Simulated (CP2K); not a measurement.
# Core excitations of 2-carboxythiophene

Wanted: line positions and strengths at the C K edge of 2-carboxythiophene.

Main program and level: CP2K 2026.2; linear-response TDDFT with core-valence separation, all-electron GAPW.

Most raw output is cut from this account.

### 1. Set-up

Bond lengths: O1–C2 1.223 Å, C2–O3 1.354 Å, C2–C4 1.444 Å, C4–C5 1.384 Å, C5–C6 1.426 Å, C6–C7 1.376 Å, C4–S8 1.715 Å, C7–S8 1.710 Å, O3–H9 0.979 Å, C5–H10 1.084 Å, C6–H11 1.083 Å, C7–H12 1.082 Å. Angles: O1–C2–O3 119.4°, O1–C2–C4 129.1°, O3–C2–C4 111.5°, C2–O3–H9 102.7°, C2–C4–C5 129.5°, C2–C4–S8 119.4°, C5–C4–S8 111.1°, C4–C5–C6 112.6°, C4–C5–H10 123.2°, C6–C5–H10 124.2°, C5–C6–C7 111.9°, C5–C6–H11 124.7°, C7–C6–H11 123.5°, C6–C7–S8 112.0°.

### 2. Relaxing the start structure

The start structure is a rough guess, built from the bonding pattern.

run.inp

```
&GLOBAL
  PROJECT mol
  RUN_TYPE GEO_OPT
  PRINT_LEVEL LOW
  PREFERRED_DIAG_LIBRARY SCALAPACK
&END GLOBAL
&MOTION
  &GEO_OPT
    OPTIMIZER BFGS
    MAX_ITER 60
    MAX_FORCE 6.0E-4
    MAX_DR 6.0E-3
    RMS_DR 3.0E-3
  &END GEO_OPT
&END MOTION
&FORCE_EVAL
  &DFT
    BASIS_SET_FILE_NAME BASIS_MOLOPT_UZH
    POTENTIAL_FILE_NAME POTENTIAL_UZH
    CHARGE 0
    &MGRID
      CUTOFF 320
      REL_CUTOFF 40
    &END MGRID
    &SCF
      EPS_SCF 1.0E-6
      MAX_SCF 60
    &END SCF
    &XC
      &XC_FUNCTIONAL PBE
      &END XC_FUNCTIONAL
    &END XC
  &END DFT
  &SUBSYS
    &CELL
      ABC 14 14 14
      PERIODIC XYZ
    &END CELL
    &TOPOLOGY
      &CENTER_COORDINATES
      &END CENTER_COORDINATES
    &END TOPOLOGY
    &COORD
      O     2.334200   -1.235400    1.134100
      C     1.754700   -0.491300    0.355900
      O     2.473800    0.225000   -0.540100
      C     0.340300   -0.233700    0.226200
      C    -0.324000    0.605900   -0.650600
      C    -1.737200    0.585200   -0.464600
      C    -2.108800   -0.269200    0.548300
      S    -0.760600   -1.037900    1.265900
      H     3.394200   -0.043500   -0.341100
      H     0.184600    1.209100   -1.394000
      H    -2.443500    1.167300   -1.044200
      H    -3.107800   -0.481400    0.904200
    &END COORD
    &KIND O
      BASIS_SET TZV2P-MOLOPT-PBE-GTH-q6
      POTENTIAL GTH-PBE-q6
    &END KIND
    &KIND C
      BASIS_SET TZV2P-MOLOPT-PBE-GTH-q4
      POTENTIAL GTH-PBE-q4
    &END KIND
    &KIND S
      BASIS_SET TZV2P-MOLOPT-PBE-GTH-q6
      POTENTIAL GTH-PBE-q6
    &END KIND
    &KIND H
      BASIS_SET TZV2P-MOLOPT-PBE-GTH-q1
      POTENTIAL GTH-PBE-q1
    &END KIND
  &END SUBSYS
&END FORCE_EVAL
```

Command:

```sh
$ OMP_NUM_THREADS=2 cp2k.psmp -i run.inp -o run.out
```

Run time: 6.5 min. Hardware: 2 threads of Arm Neoverse V1, shared host; peak memory 1.6 GiB; 11 min of CPU time.

The optimisation converged. Bond lengths (Å): O1–C2 1.227, C2–O3 1.381, C2–C4 1.463, C4–C5 1.386, C4–S8 1.729, C5–C6 1.415, C6–C7 1.383, C7–S8 1.710, O–H 0.979, C–H 1.086.

### 3. C K edge, PBEh(45%), aug-cc-pVDZ

One atom of each bonding pattern is excited: C2 (bonded to C and 2 O), C4 (bonded to 2 C and S), C5 (bonded to 2 C and H), C6 (bonded to 2 C and H) and C7 (bonded to C, S and H).

run.inp

```
&GLOBAL
  PROJECT mol
  RUN_TYPE ENERGY
  PRINT_LEVEL LOW
  PREFERRED_DIAG_LIBRARY SCALAPACK
&END GLOBAL
&FORCE_EVAL
  &DFT
    BASIS_SET_FILE_NAME EMSL_BASIS_SETS
    POTENTIAL_FILE_NAME POTENTIAL
    AUTO_BASIS RI_XAS MEDIUM
    CHARGE 0
    &MGRID
      CUTOFF 300
      REL_CUTOFF 50
      NGRIDS 5
    &END MGRID
    &QS
      METHOD GAPW
    &END QS
    &POISSON
      PERIODIC NONE
      PSOLVER WAVELET
    &END POISSON
    &SCF
      SCF_GUESS ATOMIC
      EPS_SCF 1.0E-07
      MAX_SCF 60
    &END SCF
    &XC
      &XC_FUNCTIONAL
        &HYB_GGA_XC_PBEH
          _BETA 0.45
        &END HYB_GGA_XC_PBEH
      &END XC_FUNCTIONAL
      &HF
        FRACTION 0.45
        &MEMORY
          MAX_MEMORY 4800
        &END MEMORY
      &END HF
    &END XC
    &XAS_TDP
      &DONOR_STATES
        DEFINE_EXCITED BY_INDEX
        ATOM_LIST 2 4 5 6 7
        STATE_TYPES 1s 1s 1s 1s 1s
        N_SEARCH 12
        LOCALIZE
      &END DONOR_STATES
      TAMM_DANCOFF T
      N_EXCITED 30
      GRID C 150 200
      &KERNEL
        RI_REGION 3
        &XC_FUNCTIONAL
          &HYB_GGA_XC_PBEH
            _BETA 0.45
          &END HYB_GGA_XC_PBEH
        &END XC_FUNCTIONAL
        &EXACT_EXCHANGE
          FRACTION 0.45
        &END EXACT_EXCHANGE
      &END KERNEL
    &END XAS_TDP
    &LOCALIZE
    &END LOCALIZE
  &END DFT
  &SUBSYS
    &CELL
      ABC 15 15 15
      PERIODIC NONE
    &END CELL
    &TOPOLOGY
      &CENTER_COORDINATES
      &END CENTER_COORDINATES
    &END TOPOLOGY
    &COORD
      O     2.267451   -1.246811    1.170780
      C     1.768765   -0.483831    0.348778
      O     2.522869    0.227971   -0.563065
      C     0.335620   -0.222120    0.215823
      C    -0.342884    0.613103   -0.658454
      C    -1.743313    0.580314   -0.460692
      C    -2.105342   -0.280024    0.559730
      S    -0.754674   -1.044496    1.276590
      H     3.448842   -0.025542   -0.370425
      H     0.167470    1.218077   -1.403810
      H    -2.459120    1.161065   -1.038122
      H    -3.105685   -0.497707    0.922867
    &END COORD
    &KIND O
      BASIS_SET aug-cc-pVDZ
      POTENTIAL ALL
    &END KIND
    &KIND C
      BASIS_SET aug-cc-pVDZ
      POTENTIAL ALL
    &END KIND
    &KIND S
      BASIS_SET aug-cc-pVDZ
      POTENTIAL ALL
    &END KIND
    &KIND H
      BASIS_SET aug-cc-pVDZ
      POTENTIAL ALL
    &END KIND
  &END SUBSYS
&END FORCE_EVAL
```

Run time: 2.6 min. Hardware: 2 threads; peak memory 3 GiB.

224 basis functions. The leading line of an atom is its first one with 35 % of the strongest within 2.5 eV of its lowest line over the strength cut. The first lines with a strength over 0.0015, states within 0.01 eV together:

| atom | energy (eV) | states | strength, one atom |
| --- | --- | --- | --- |
| C2 (bonded to C and 2 O) | 283.49 | 1 | 0.0668 |
|  | 288.00 | 1 | 0.0143 |
|  | 288.21 | 1 | 0.0054 |
|  | 289.39 | 1 | 0.0019 |
|  | 289.64 | 1 | 0.0048 |
|  | 289.80 | 1 | 0.0015 |
|  | 289.97 | 1 | 0.0019 |
| C4 (bonded to 2 C and S) | 281.78 | 1 | 0.0312 |
|  | 284.45 | 1 | 0.0391 |
|  | 285.18 | 1 | 0.0163 |
|  | 286.01 | 1 | 0.0077 |
|  | 286.40 | 1 | 0.0025 |
|  | 287.04 | 1 | 0.0015 |
|  | 287.37 | 1 | 0.0019 |
| C5 (bonded to 2 C and H) | 281.08 | 1 | 0.0469 |
|  | 284.29 | 1 | 0.0088 |
|  | 284.92 | 1 | 0.0092 |
|  | 285.54 | 1 | 0.0022 |
|  | 285.86 | 1 | 0.0034 |
|  | 286.69 | 1 | 0.0050 |
|  | 286.76 | 1 | 0.0059 |
| C6 (bonded to 2 C and H) | 281.80 | 1 | 0.0372 |
|  | 283.00 | 1 | 0.0184 |
|  | 284.54 | 1 | 0.0109 |
|  | 285.28 | 1 | 0.0057 |
|  | 285.68 | 1 | 0.0022 |
|  | 285.77 | 1 | 0.0029 |
|  | 286.14 | 1 | 0.0024 |
| C7 (bonded to C, S and H) | 281.50 | 1 | 0.0503 |
|  | 284.88 | 1 | 0.0274 |
|  | 285.25 | 1 | 0.0037 |
|  | 285.31 | 1 | 0.0181 |
|  | 286.29 | 1 | 0.0065 |
|  | 286.46 | 1 | 0.0020 |
|  | 286.95 | 1 | 0.0022 |

On this uncorrected scale the thresholds (GW2X ionisation energy less its shift, from the run below) lie at C2 290.2, C4 287.4, C5 286.8, C6 286.6 and C7 287.4 eV; lines above them are discretised continuum.

Broadened with Gaussians of full width 0.5 eV, alike atoms added (oscillator strength per eV; rows of zeros left out):

| E (eV) | sum | C2 | C4 | C5 |
| --- | --- | --- | --- | --- |
| 280.50 | 0.002 | 0.000 | 0.000 | 0.002 |
| 280.75 | 0.027 | 0.000 | 0.000 | 0.027 |
| 281.00 | 0.088 | 0.000 | 0.000 | 0.082 |
| 281.25 | 0.116 | 0.000 | 0.003 | 0.064 |
| 281.50 | 0.157 | 0.000 | 0.025 | 0.013 |
| 281.75 | 0.173 | 0.000 | 0.058 | 0.001 |
| 282.00 | 0.086 | 0.000 | 0.034 | 0.000 |
| 282.25 | 0.013 | 0.000 | 0.005 | 0.000 |
| 282.50 | 0.003 | 0.000 | 0.000 | 0.000 |
| 282.75 | 0.018 | 0.000 | 0.000 | 0.000 |
| 283.00 | 0.044 | 0.009 | 0.000 | 0.000 |
| 283.25 | 0.085 | 0.068 | 0.000 | 0.000 |
| 283.50 | 0.127 | 0.124 | 0.000 | 0.000 |
| 283.75 | 0.059 | 0.058 | 0.000 | 0.001 |
| 284.00 | 0.022 | 0.007 | 0.008 | 0.006 |
| 284.25 | 0.073 | 0.000 | 0.048 | 0.016 |
| 284.50 | 0.114 | 0.000 | 0.071 | 0.013 |
| 284.75 | 0.102 | 0.000 | 0.031 | 0.014 |
| 285.00 | 0.106 | 0.000 | 0.024 | 0.016 |
| 285.25 | 0.098 | 0.000 | 0.029 | 0.007 |
| 285.50 | 0.056 | 0.000 | 0.011 | 0.006 |
| 285.75 | 0.036 | 0.000 | 0.010 | 0.009 |
| 286.00 | 0.041 | 0.000 | 0.017 | 0.008 |
| 286.25 | 0.039 | 0.000 | 0.012 | 0.005 |
| 286.50 | 0.036 | 0.000 | 0.007 | 0.013 |
| 286.75 | 0.037 | 0.000 | 0.005 | 0.021 |
| 287.00 | 0.028 | 0.000 | 0.005 | 0.011 |
| 287.25 | 0.028 | 0.000 | 0.006 | 0.007 |
| 287.50 | 0.039 | 0.002 | 0.007 | 0.016 |
| 287.75 | 0.068 | 0.014 | 0.013 | 0.018 |
| 288.00 | 0.099 | 0.033 | 0.015 | 0.018 |
| 288.25 | 0.073 | 0.024 | 0.008 | 0.013 |
| 288.50 | 0.037 | 0.006 | 0.004 | 0.012 |
| 288.75 | 0.025 | 0.001 | 0.004 | 0.011 |
| 289.00 | 0.024 | 0.003 | 0.006 | 0.006 |
| 289.25 | 0.036 | 0.006 | 0.013 | 0.003 |
| 289.50 | 0.054 | 0.014 | 0.022 | 0.002 |
| 289.75 | 0.077 | 0.025 | 0.026 | 0.003 |
| 290.00 | 0.081 | 0.028 | 0.017 | 0.009 |
| 290.25 | 0.055 | 0.015 | 0.007 | 0.012 |

### 4. GW2X correction, C K edge

Changed: GW2X switched on. The orbitals of the earlier run with this functional and basis are copied in, so most of the SCF is skipped.

Edit run.inp of step 3 so:

```diff
@@ -25,3 +25,3 @@
     &SCF
-      SCF_GUESS ATOMIC
+      SCF_GUESS RESTART
       EPS_SCF 1.0E-07
@@ -64,2 +64,4 @@
       &END KERNEL
+      &GW2X
+      &END GW2X
     &END XAS_TDP
```

Run time: 66 s. Hardware: 2 threads; peak memory 3.3 GiB; 1.9 min of CPU time.

The closing ENERGY line (-738.954 Ha) differs from the SCF total energy (-741.159 Ha); it is printed after the GW2X step and isn't used here.

Against PBEh(45%) in aug-cc-pVDZ, the leading lines move by +6.42 eV (C2, to 289.91), +4.99 eV (C4, to 286.77), +5.63 eV (C5, to 286.71), +5.70 eV (C6, to 287.50) and +5.14 eV (C7, to 286.64).

| atom | GW2X shift (eV) | core ionisation energy (eV) | leading line (eV) | term value (eV) |
| --- | --- | --- | --- | --- |
| C2 | 6.42 | 296.62 | 289.91 | 6.71 |
| C4 | 4.99 | 292.35 | 286.77 | 5.58 |
| C5 | 5.63 | 292.48 | 286.71 | 5.77 |
| C6 | 5.69 | 292.32 | 287.50 | 4.82 |
| C7 | 5.14 | 292.55 | 286.64 | 5.91 |

### 5. Another basis, C K edge

Changed: basis from aug-cc-pVDZ to 6-31G*.

Edit run.inp of step 3 so:

```diff
@@ -92,3 +92,3 @@
     &KIND O
-      BASIS_SET aug-cc-pVDZ
+      BASIS_SET 6-31G*
       POTENTIAL ALL
@@ -96,3 +96,3 @@
     &KIND C
-      BASIS_SET aug-cc-pVDZ
+      BASIS_SET 6-31G*
       POTENTIAL ALL
@@ -100,3 +100,3 @@
     &KIND S
-      BASIS_SET aug-cc-pVDZ
+      BASIS_SET 6-31G*
       POTENTIAL ALL
@@ -104,3 +104,3 @@
     &KIND H
-      BASIS_SET aug-cc-pVDZ
+      BASIS_SET 6-31G*
       POTENTIAL ALL
```

Run time: 85 s. Hardware: 2 threads; peak memory 1.8 GiB.

Against PBEh(45%) in aug-cc-pVDZ, the leading lines move by +0.11 eV (C2, to 283.60), +0.01 eV (C4, to 281.79), +0.01 eV (C5, to 281.09), +0.01 eV (C6, to 281.81) and -0.04 eV (C7, to 281.46).

| atom | energy (eV) | states | strength, one atom |
| --- | --- | --- | --- |
| C2 (bonded to C and 2 O) | 283.60 | 1 | 0.0663 |
|  | 288.10 | 1 | 0.0151 |
|  | 288.92 | 1 | 0.0103 |
|  | 289.92 | 1 | 0.0073 |
| C4 (bonded to 2 C and S) | 281.79 | 1 | 0.0310 |
|  | 284.35 | 1 | 0.0395 |
|  | 285.39 | 1 | 0.0160 |
|  | 286.49 | 1 | 0.0094 |
| C5 (bonded to 2 C and H) | 281.09 | 1 | 0.0460 |
|  | 284.50 | 1 | 0.0089 |
|  | 285.48 | 1 | 0.0067 |
|  | 286.44 | 1 | 0.0230 |
| C6 (bonded to 2 C and H) | 281.81 | 1 | 0.0356 |
|  | 283.12 | 1 | 0.0196 |
|  | 285.36 | 1 | 0.0090 |
|  | 285.89 | 1 | 0.0251 |
| C7 (bonded to C, S and H) | 281.46 | 1 | 0.0494 |
|  | 284.75 | 1 | 0.0327 |
|  | 285.45 | 1 | 0.0039 |
|  | 286.48 | 1 | 0.0253 |

### 6. The C K edge level by level

| level | exact exchange (%) | C2 (eV) | C4 (eV) | C5 (eV) | C6 (eV) | C7 (eV) |
| --- | --- | --- | --- | --- | --- | --- |
| PBEh(45%) | 45 | 283.49 | 281.78 | 281.08 | 281.80 | 281.50 |
| PBEh(45%) + GW2X | 45 | 289.91 | 286.77 | 286.71 | 287.50 | 286.64 |

Leading lines.

### 7. What came out

* C 1s ionisation energy, PBEh(45%) + GW2X: C2 296.62, C4 292.35, C5 292.48, C6 292.32 and C7 292.55 eV
* C K edge, leading lines, PBEh(45%) + GW2X: C2 289.91 eV, C4 286.77 eV, C5 286.71 eV, C6 287.50 eV and C7 286.64 eV

**Reading.** At PBEh(45%) + GW2X the leading lines run from C7 (bonded to C, S and H) to C2 (bonded to C and 2 O) over 3.27 eV. Not shown: PBE at the C K edge, which gave a spurious low root or one that runs against the share of exact exchange. Lines are vertical, at one geometry, with no vibrational structure. GW2X ionisation energies and lines can be off by 1 to 2 eV either way, and a good line position may hide errors that cancel. These values hold no scalar relativity, about 0.1 eV for C 1s. Rydberg lines, and the discretised continuum above threshold, depend on the basis and the box.

[Logs are printed without paths, hosts, clocks, repeated set-up lines and the standing remarks that a program may print on its own settings, such as how far it seeks lower states.]

[Hosts, paths, dates, database ids (printed as entryN), source tags and the programs' standing remarks are cut or masked in the printed files.]
